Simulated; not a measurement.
# Thickness series of a NbN/GaN/TaC junction, part 4 of 6

Wanted: T(E), the conductance and its decay constant for NbN/GaN/TaC. The lower electrode is NbN rock salt(111), the upper one TaC rock salt(111); the barrier is GaN wurtzite(0001) (whole bilayers). In the first transport cell, after relaxation, the nearest pair of electrode and barrier is Nb–N at 2.51 Å, at a slant, at the lower face and C–Ga at 2.51 Å, at a slant, at the upper one. All share a net of side 3.125 Å, which strains the lower electrode by +0.0 %, the upper one by -1.4 % and the barrier by -2.9 %, against typed lattice constants near PBE's. The first steps treat the bulk electrodes alone.

PBE DFT, plane waves, PAW files (the session's first sound run).

So far, transmission at the Fermi level (a spin, zone mean): step 5 (transmission over a wide range of energy) 0.00943. Also channels of the lower lead: step 5 1.85.

## Step 6: Conductance on a fine mesh, atomic planes in the barrier 4, gap between the electrodes 7.09 Å

Level of this step: PBE DFT, plane waves, PAW files; ballistic transmission by layer matching between semi-infinite leads.

System of this step: NbN/GaN/TaC. The cell holds 34 atoms: 8 Nb, 9 N, 2 Ga, 8 C and 7 Ta. Its edges and angles: a = 3.125 Å, b = 3.125 Å, c = 56.985 Å, α = 90.0°, β = 90.0°, γ = 120.0°. Regions: left electrode, 15 atoms (8 Nb and 7 N); barrier, 4 atoms (2 N and 2 Ga); right electrode, 15 atoms (8 C and 7 Ta). Vacuum lies along c.

The conductance needs T(E) within ten thermal energies of the Fermi level, on steps under 1.5 kT, and a finer mesh (30×30), since the current can rest on few wavevectors.

input.yaml

```yaml
crystal:
  lattice:
    - [3.125, 0.0, 0.0]
    - [-1.5625, 2.7063293868, 0.0]
    - [0.0, 0.0, 56.9850634854]
  atoms:
    - { symbol: Nb, position: [0.33333333, 0.66666667, 0.1228392068] }
    - { symbol: "N", position: [0.66666667, 0.33333333, 0.145240059] }
    - { symbol: Nb, position: [0.0, 0.0, 0.1676409112] }
    - { symbol: "N", position: [0.33333333, 0.66666667, 0.1900417634] }
    - { symbol: Nb, position: [0.66666667, 0.33333333, 0.2124426156] }
    - { symbol: "N", position: [0.0, 0.0, 0.2348434678] }
    - { symbol: Nb, position: [0.33333333, 0.66666667, 0.25724432] }
    - { symbol: "N", position: [0.66666667, 0.33333333, 0.2796451722] }
    - { symbol: Nb, position: [0.0, 0.0, 0.3020460244] }
    - { symbol: "N", position: [0.33333333, 0.66666667, 0.3244468766] }
    - { symbol: Nb, position: [0.66666667, 0.33333333, 0.3468477288] }
    - { symbol: "N", position: [0.0, 0.0, 0.369248581] }
    - { symbol: Nb, position: [0.33333333, 0.66666667, 0.3916494332] }
    - { symbol: "N", position: [0.66666667, 0.33333333, 0.4140502854] }
    - { symbol: Nb, position: [0.0, 0.0, 0.4357165468] }
    - { symbol: "N", position: [0.33333333, 0.66666667, 0.4663302511] }
    - { symbol: Ga, position: [0.66666667, 0.33333333, 0.4810014592] }
    - { symbol: "N", position: [0.66666667, 0.33333333, 0.5148591018] }
    - { symbol: Ga, position: [0.33333333, 0.66666667, 0.529490129] }
    - { symbol: C, position: [0.66666667, 0.33333333, 0.5602081872] }
    - { symbol: Ta, position: [0.0, 0.0, 0.5797350316] }
    - { symbol: C, position: [0.33333333, 0.66666667, 0.6026139364] }
    - { symbol: Ta, position: [0.66666667, 0.33333333, 0.6254928411] }
    - { symbol: C, position: [0.0, 0.0, 0.6483717458] }
    - { symbol: Ta, position: [0.33333333, 0.66666667, 0.6712506506] }
    - { symbol: C, position: [0.66666667, 0.33333333, 0.6941295553] }
    - { symbol: Ta, position: [0.0, 0.0, 0.71700846] }
    - { symbol: C, position: [0.33333333, 0.66666667, 0.7398873648] }
    - { symbol: Ta, position: [0.66666667, 0.33333333, 0.7627662695] }
    - { symbol: C, position: [0.0, 0.0, 0.7856451742] }
    - { symbol: Ta, position: [0.33333333, 0.66666667, 0.808524079] }
    - { symbol: C, position: [0.66666667, 0.33333333, 0.8314029837] }
    - { symbol: Ta, position: [0.0, 0.0, 0.8542818884] }
    - { symbol: C, position: [0.33333333, 0.66666667, 0.8771607932] }
kpoints:
  mp_grid: { grid: [12, 12, 1] }
scf:
  occupations: { method: fermi_dirac, width: 0.1 }
  max_iter: 150
hamiltonian:
  xc: pbe
output:
  transmission:
    kmesh: [30, 30]
    e_range: [-0.26, 0.27]
    de: 0.0375
    leads: [[6, 8], [26, 28]]
```

Command:

```bash
> dft run input.yaml --threads 4 --pin off --max-ram 12288MiB --backend cpu --events-out ev --progress --plain --runs-dir out
```

Numbers of over 12 decimals in the logs are rounded to 6 here.

Output:

```text
[...]
Crystal: 34 atoms, lattice volume = 481.939 Å³
Basis set: ecut = 420 eV, 9359 PW (Γ)
Bands: 183, of which v1, the nominal top of the filled ones, is band 149 counted from 1 (148 counted from 0)
Symmetry: 6 space group operations
[...]
k-points: 19 of 144 (time reversal used)
[...]
SCF iter   1: F=—  HF=-118990.467360 eV  |F-HF|=—  |Δ(HF+E_count)|=         —  Δρ=1.74e-2  dr2=2.19e2  ethr=1.77e-3  ⟨swp⟩=7.2  Hψ=15764  notcnv=0
[...]
SCF iter  10: F=-118989.597677 eV  HF=-118989.597677 eV  |F-HF|=1.86e-8  |Δ(HF+E_count)|=   3.86e-8  Δρ=1.50e-6  dr2=2.62e-8  ethr=3.36e-11  ⟨swp⟩=11.9  Hψ=10853  notcnv=0
SCF 1 converged in 10 iterations: F = -118989.597677 eV  dr2 = 2.62e-8
[...]
transmission: 422 of 4186 steps passed
transmission: 840 of 4186 steps passed
[...]
transmission: 4186 of 4186 steps passed
SCF converged after 10 iterations
Free energy (F): -118989.597677 eV
[...]
Internal energy: -118989.110592 eV  (E = F + TS)
E sigma→0 (E₀):  -118989.354134 eV
Entropy (-TS):   -0.487085 eV (-14.326 meV/atom)
Fermi energy:    13.388001 eV
[...]
--- Band table (eV; the first three rows and the last of 19) ---
  k-point 0: bands = [... 145 lower, 12.6877, 12.8304, 12.8441, 12.8441, 12.9951, 12.9951, 13.0540, 13.0540, ... 30 higher]
  k-point 1: bands = [... 145 lower, 12.5306, 12.6006, 12.6167, 12.7970, 12.9344, 13.0029, 13.0796, 13.1608, ... 30 higher]
  k-point 2: bands = [... 145 lower, 12.5809, 12.7217, 12.7380, 12.8968, 12.9739, 13.2036, 13.2111, 13.2733, ... 30 higher]
  k-point 18: bands = [... 145 lower, 13.1106, 13.2986, 13.5772, 13.7812, 13.9771, 13.9996, 14.2713, 14.3119, ... 30 higher]
--- Transmission ---
  basis      : 73 plane waves across, 46 finite elements along
  points     : 91, standing for a mesh of 30 x 30
  filling    : by the input's occupations and mesh, since the crystals that have channels conduct as metals do. If one of these is a semiconductor, that mesh has misplaced its level
[...]
filled         : 12.8 meV under the level at which it is neutral
    channels       : 1.808889e0 a spin
    conductance    : 1.6635e15 S/m² at 300 K; may be off by some 0.0 % by where its bands' edges are placed, 3.0 % from the k-mesh, 0.2 % from the distance to neutral
    slowest decay  : 0.0061 /Å at (0.2667, 0.1667)
  crystal 1  : C1Ta1, at the sites [26, 28], period 2.6075 Å, over 18.25 Å; its Hamiltonian steps by up to 79.3 meV: too much for a lead, lay more layers or, if its atoms are ordered, name the step of that order
[...]
filled         : 16.2 meV under the level at which it is neutral
    channels       : 1.246667e0 a spin
[...]
slowest decay  : 0.1390 /Å at (0.3333, 0.3000)
  junction   : crystal 0 to crystal 1, 17.09 to 40.98 Å
    transmission   : 1.711250e-1 a spin
    conductance    : 1.5630e14 S/m² at 300 K (1.5454e14 on every other point, 1.5732e14 on every other energy)
    error estimate : 0.7 % from the energy spacing and 0.1 % from band edges of the leads and from resonances (wavevectors taken as independent; lower de), 9.6 % from the k-mesh, 44.6 % from the steps of its leads' Hamiltonians or their offsets (lay more layers), 1.8 % from the distance to neutral
    resistance     : 5.6552e-3 Ω µm² beyond half of each lead's own
```

Run time: 3.2 min. Hardware: 4 threads of Arm Neoverse V1, shared host; peak memory 2.7 GiB.

Numbers from this step:

```yaml
free_energy: -118989.5977 eV
fermi_energy: 13.39 eV
transmission_at_the_fermi_level_a_spin_zone_mean: 0.1711
channels_of_the_lower_lead: 1.809
channels_of_the_upper_lead: 1.247
potential_step_in_the_lower_lead: 19 meV
ballistic_conductance_of_the_lower_lead: 1.66e15 S/m²
potential_step_in_the_upper_lead: 79.3 meV
ballistic_conductance_of_the_upper_lead: 1.13e15 S/m²
junction_conductance: 1.56e14 S/m²
error_estimates_by_source_in_the_log_s_order: 0.7, 0.1, 9.6, 44.6, 1.8 %
resistance_area_product_beyond_the_leads: 0.005655 Ω um²
```

One spin. Transmission, zone mean against energy, zero at the Fermi level:

```tsv
energy (eV)	transmission, zone mean
-0.260	0.130
-0.223	0.140
-0.185	0.145
-0.147	0.141
-0.110	0.143
-0.072	0.151
-0.035	0.164
0.003	0.171
0.040	0.179
0.077	0.183
0.115	0.200
0.152	0.195
0.190	0.210
0.228	0.210
0.265	0.220
```

One spin. Table of open channels, zone mean by energy, zero at the Fermi level:

```tsv
energy (eV)	lower lead	upper lead
-0.260	1.8	1.16
-0.223	1.81	1.15
-0.185	1.83	1.17
-0.147	1.84	1.17
-0.110	1.88	1.19
-0.072	1.84	1.21
-0.035	1.80	1.22
0.003	1.81	1.25
0.040	1.85	1.25
0.077	1.82	1.25
0.115	1.84	1.27
0.152	1.84	1.27
0.190	1.85	1.28
0.228	1.89	1.29
0.265	1.88	1.31
```

Transmission over k1 and k2. At 0.0025 eV from the Fermi level.

Ten even steps from '_' (0.000) to '@' (0.562), each cell a mean:
```
......____==++......====::____........__**##..__..**%%__....
__________%%==..______--++++______________--==____::**______
..____..__--**==..____..==##..____..____##**++..____::==++##
**==++%%--==@@##--______::++@@====@@++==##++::__________::++
..--..--++##@@##==::..__..--**##@@**==--::....______________
....____..::++====::::----::--==++==::..____......--++==--::
==--________..::::------------::--::..__________--##%%__==%%
--==::....____..--------==++==----::--______....==++--____--
____==++==--..::--::--==******==++==----::..::==++**____....
..____++==####--::----++##::--::++**==----::==##%%**____....
....______--@@++----::--**::--..----++------==##@@..______..
......____--@@%%==::----==##==----::##++----::==%%%%::--__..
__....____%%++++--::::----==**==++++**++------::::==++##--__
....____..++==::..____..--------++**==--------..____::------
**%%--__%%%%==__________..::--::------------::::__________==
..--++--**++......____..::====----::------::--==--....__....
..__......______....__::==++@@**++--::..::::==**@@**==::__::
==--..__________::==**--++%%****@@++..____..--%%@@**==##==++
--%%**--________++##%%..::--____==**--..____..==##..__--::..
__......++..____++::..____________%%++::______::==%%________
......__%%++..__::##==__........____----::....__==++____....
......__::%%::__..--%%____..........__..##::....--##____....
```
Columns: k1 (b1) from -0.5 to 0.467; rows upwards: k2 (b2) from -0.5 to 0.467.

G = 1.6e14 S/m² (1/G = 0.00640 Ω µm²). The largest error estimate is 45 %, from the leads' potential steps. In the worse lead the potential repeats within 79 meV, which the program flags as too much for a lead, so G carries that doubt. By hand, Landauer's formula with T at one energy: G = (e²/h) ΣT / A = 3.874e-5 S × 0.342 / 8.457 Å² = 1.6e14 S/m², with T summed over both spins. The printed value averages T over the Fermi window and is 1.00 times this.

## Step 7: Conductance, 38 atoms

System of this step: NbN/GaN/TaC. The cell holds 38 atoms: 8 Nb, 11 N, 4 Ga, 8 C and 7 Ta. Its edges and angles: a = 3.125 Å, b = 3.125 Å, c = 62.318 Å, α = 90.0°, β = 90.0°, γ = 120.0°. Regions: left electrode, 15 atoms (8 Nb and 7 N); barrier, 8 atoms (4 N and 4 Ga); right electrode, 15 atoms (8 C and 7 Ta). Vacuum lies along c.

Barrier layers are added or taken out in the middle, and the relaxed faces stay.

input.yaml

```yaml
crystal:
  lattice:
    - [3.125, 0.0, 0.0]
    - [-1.5625, 2.7063293868, 0.0]
    - [0.0, 0.0, 62.3182025902]
  atoms:
    - { symbol: Nb, position: [0.33333333, 0.66666667, 0.1123267313] }
    - { symbol: "N", position: [0.66666667, 0.33333333, 0.1328105375] }
    - { symbol: Nb, position: [0.0, 0.0, 0.1532943437] }
    - { symbol: "N", position: [0.33333333, 0.66666667, 0.1737781499] }
    - { symbol: Nb, position: [0.66666667, 0.33333333, 0.1942619561] }
    - { symbol: "N", position: [0.0, 0.0, 0.2147457623] }
    - { symbol: Nb, position: [0.33333333, 0.66666667, 0.2352295685] }
    - { symbol: "N", position: [0.66666667, 0.33333333, 0.2557133747] }
    - { symbol: Nb, position: [0.0, 0.0, 0.2761971809] }
    - { symbol: "N", position: [0.33333333, 0.66666667, 0.2966809871] }
    - { symbol: Nb, position: [0.66666667, 0.33333333, 0.3171647933] }
    - { symbol: "N", position: [0.0, 0.0, 0.3376485995] }
    - { symbol: Nb, position: [0.33333333, 0.66666667, 0.3581324057] }
    - { symbol: "N", position: [0.66666667, 0.33333333, 0.3786162119] }
    - { symbol: Nb, position: [0.0, 0.0, 0.398428293] }
    - { symbol: "N", position: [0.33333333, 0.66666667, 0.4264221023] }
    - { symbol: Ga, position: [0.66666667, 0.33333333, 0.4398377609] }
    - { symbol: "N", position: [0.66666667, 0.33333333, 0.470797895] }
    - { symbol: Ga, position: [0.33333333, 0.66666667, 0.4826840703] }
    - { symbol: "N", position: [0.33333333, 0.66666667, 0.5135160433] }
    - { symbol: Ga, position: [0.66666667, 0.33333333, 0.5254485423] }
    - { symbol: "N", position: [0.66666667, 0.33333333, 0.5563770498] }
    - { symbol: Ga, position: [0.33333333, 0.66666667, 0.569755966] }
    - { symbol: C, position: [0.66666667, 0.33333333, 0.5978451988] }
    - { symbol: Ta, position: [0.0, 0.0, 0.6157009524] }
    - { symbol: C, position: [0.33333333, 0.66666667, 0.6366218998] }
    - { symbol: Ta, position: [0.66666667, 0.33333333, 0.6575428472] }
    - { symbol: C, position: [0.0, 0.0, 0.6784637946] }
    - { symbol: Ta, position: [0.33333333, 0.66666667, 0.699384742] }
    - { symbol: C, position: [0.66666667, 0.33333333, 0.7203056894] }
    - { symbol: Ta, position: [0.0, 0.0, 0.7412266368] }
    - { symbol: C, position: [0.33333333, 0.66666667, 0.7621475842] }
    - { symbol: Ta, position: [0.66666667, 0.33333333, 0.7830685316] }
    - { symbol: C, position: [0.0, 0.0, 0.803989479] }
    - { symbol: Ta, position: [0.33333333, 0.66666667, 0.8249104264] }
    - { symbol: C, position: [0.66666667, 0.33333333, 0.8458313739] }
    - { symbol: Ta, position: [0.0, 0.0, 0.8667523213] }
    - { symbol: C, position: [0.33333333, 0.66666667, 0.8876732687] }
kpoints:
  mp_grid: { grid: [12, 12, 1] }
scf:
  occupations: { method: fermi_dirac, width: 0.1 }
  max_iter: 150
hamiltonian:
  xc: pbe
output:
  transmission:
    kmesh: [30, 30]
    e_range: [-0.26, 0.27]
    de: 0.0375
    leads: [[6, 8], [30, 32]]
```

Output:

```text
[...]
Crystal: 38 atoms, lattice volume = 527.042 Å³
Basis set: ecut = 420 eV, 10205 PW (Γ)
Bands: 205, of which v1, the nominal top of the filled ones, is band 167 counted from 1 (166 counted from 0)
Symmetry: 6 space group operations
[...]
k-points: 19 of 144 (time reversal used)
[...]
SCF iter   1: F=—  HF=-127326.380737 eV  |F-HF|=—  |Δ(HF+E_count)|=         —  Δρ=1.87e-2  dr2=4.83e2  ethr=1.77e-3  ⟨swp⟩=7.4  Hψ=17625  notcnv=0  defer=2
[...]
SCF iter  10: F=-127325.153758 eV  HF=-127325.153758 eV  |F-HF|=1.44e-8  |Δ(HF+E_count)|=   2.16e-8  Δρ=1.05e-6  dr2=2.10e-8  ethr=2.99e-11  ⟨swp⟩=12.6  Hψ=12293  notcnv=0
SCF 1 converged in 10 iterations: F = -127325.153758 eV  dr2 = 2.10e-8
[...]
transmission: 467 of 4641 steps passed
transmission: 934 of 4641 steps passed
[...]
transmission: 4641 of 4641 steps passed
SCF converged after 10 iterations
Free energy (F): -127325.153758 eV
[...]
Internal energy: -127324.657903 eV  (E = F + TS)
E sigma→0 (E₀):  -127324.905830 eV
Entropy (-TS):   -0.495856 eV (-13.049 meV/atom)
Fermi energy:    13.236711 eV
[...]
--- Band table (eV; the first three rows and the last of 19) ---
  k-point 0: bands = [... 163 lower, 12.5322, 12.6922, 12.6922, 12.7307, 12.8484, 12.8484, 12.9148, 12.9148, ... 34 higher]
  k-point 1: bands = [... 163 lower, 12.3837, 12.4605, 12.4665, 12.6440, 12.7812, 12.8505, 12.9348, 13.0551, ... 34 higher]
  k-point 2: bands = [... 163 lower, 12.4553, 12.5505, 12.5874, 12.7431, 12.8190, 13.0613, 13.0625, 13.1267, ... 34 higher]
  k-point 18: bands = [... 163 lower, 12.9589, 13.1422, 13.4084, 13.6286, 13.8244, 13.8276, 14.1157, 14.1660, ... 34 higher]
--- Transmission ---
  basis      : 73 plane waves across, 51 finite elements along
  points     : 91, standing for a mesh of 30 x 30
[...]
filled         : 12.8 meV under the level at which it is neutral
    channels       : 1.808889e0 a spin
[...]
slowest decay  : 0.0061 /Å at (0.2667, 0.1667)
[...]
filled         : 19.7 meV under the level at which it is neutral
    channels       : 1.246667e0 a spin
[...]
slowest decay  : 0.1405 /Å at (0.3333, 0.3000)
  junction   : crystal 0 to crystal 1, 17.09 to 46.07 Å
    transmission   : 1.272403e-2 a spin
[...]
resistance     : 8.2971e-2 Ω µm² beyond half of each lead's own
```

Run time: 4.1 min. Hardware: 4 threads; peak memory 3.2 GiB.

Numbers from this step:

| Property | Result |
| --- | --- |
| free energy | -127325.1538 eV |
| Fermi energy | 13.24 eV |
| transmission at the Fermi level (a spin, zone mean) | 0.01272 |
| potential step in the lower lead | 18.8 meV |
| potential step in the upper lead | 18.1 meV |
| junction conductance | 1.19e13 S/m² |
| error estimates by source, in the log's order | 2, 0.1, 41.5, 46.7, 18.9 % |
| resistance-area product beyond the leads | 0.08297 Ω um² |

One spin. Transmission, zone mean against energy, zero at the Fermi level:

```tsv
energy (eV)	transmission, zone mean
-0.260	0.00497
-0.223	0.00465
-0.185	0.00427
-0.147	0.00457
-0.110	0.00485
-0.072	0.0103
-0.035	0.00701
0.003	0.0127
0.040	0.0215
0.077	0.0183
0.115	0.0224
0.152	0.0234
0.190	0.0290
0.228	0.0327
0.265	0.0326
```

One spin. Table of open channels, zone mean by energy, zero at the Fermi level:

```tsv
energy (eV)	lower lead	upper lead
-0.260	1.8	1.15
-0.223	1.81	1.16
-0.185	1.83	1.17
-0.147	1.84	1.17
-0.110	1.88	1.18
-0.072	1.84	1.21
-0.035	1.80	1.22
0.003	1.81	1.25
0.040	1.84	1.23
0.077	1.82	1.25
0.115	1.84	1.26
0.152	1.84	1.27
0.190	1.85	1.28
0.228	1.89	1.29
0.265	1.88	1.31
```

Transmission over k1 and k2. At 0.0025 eV from the Fermi level; zeros and values more than six decades under the largest are shown at that floor.

log10 of the mean of each cell. Values, 12 rows by 16 columns:
```
-3.4 -3.1 -2.3 -2.2 -3.1 -2.7 -2.2 -2.5 -3.1 -3.5 -2.6 -2.3 -3.0 -2.5 -2.4 -3.2
-2.4 -2.1 -2.0 -2.0 -2.7 -3.4 -2.5 -2.0 -2.1 -2.1 -2.3 -2.2 -3.0 -3.8 -2.7 -2.2
-2.7 -2.5 -2.2 -2.2 -2.4 -2.5 -2.4 -2.3 -2.2 -2.2 -2.5 -2.8 -3.2 -3.2 -3.0 -3.0
-2.4 -3.4 -3.3 -2.6 -2.3 -2.1 -1.9 -2.0 -2.2 -2.4 -3.0 -3.6 -2.9 -2.2 -2.3 -2.3
-2.8 -2.1 -2.4 -2.6 -2.1 -1.8 -1.4 -1.1 -1.4 -1.8 -2.2 -2.7 -2.4 -2.0 -3.1 -3.2
-3.4 -2.5 -2.1 -2.2 -2.3 -1.9 -1.2 -0.5 -0.5 -1.1 -1.8 -2.3 -2.2 -1.9 -3.0 -3.3
-3.7 -3.3 -2.3 -2.0 -2.4 -2.2 -1.7 -1.0 -0.5 -0.9 -1.5 -2.0 -2.4 -2.2 -2.0 -2.8
-2.3 -2.8 -2.2 -2.3 -2.9 -2.8 -2.2 -1.9 -1.5 -1.4 -1.7 -2.0 -2.4 -2.9 -2.7 -2.3
-2.7 -2.5 -2.4 -2.7 -3.1 -3.4 -2.7 -2.4 -2.3 -2.1 -2.1 -2.3 -2.4 -2.6 -3.1 -3.0
-2.4 -3.0 -4.1 -3.8 -2.7 -2.3 -2.1 -1.9 -2.0 -2.4 -2.8 -2.7 -2.3 -1.9 -2.0 -2.2
-2.6 -2.5 -2.7 -3.5 -2.5 -2.3 -3.1 -3.2 -2.7 -2.0 -2.6 -3.6 -2.5 -2.0 -3.0 -3.2
-3.8 -3.2 -2.2 -2.6 -2.7 -2.2 -3.1 -3.7 -3.3 -2.9 -2.3 -2.6 -2.8 -2.2 -3.2 -3.3
```
Columns: k1 (b1) from -0.5 to 0.467; rows upwards: k2 (b2) from -0.5 to 0.467.

G = 1.2e13 S/m² (1/G = 0.0837 Ω µm²), 0.076 times the step before of this kind. The largest error estimate is 47 %, from the leads' potential steps. In the worse lead the potential repeats within 19 meV, which the program lets pass, though it still puts 47 % of error on the junction's conductance through them.

[end of part 4 of 6]

[Logs are printed without paths, hosts, clocks, repeated set-up lines and the standing remarks that a program may print on its own settings, such as how far it seeks lower states.]

[Hosts, paths, dates, database ids (printed as entryN), source tags and the programs' standing remarks are cut or masked in the printed files.]
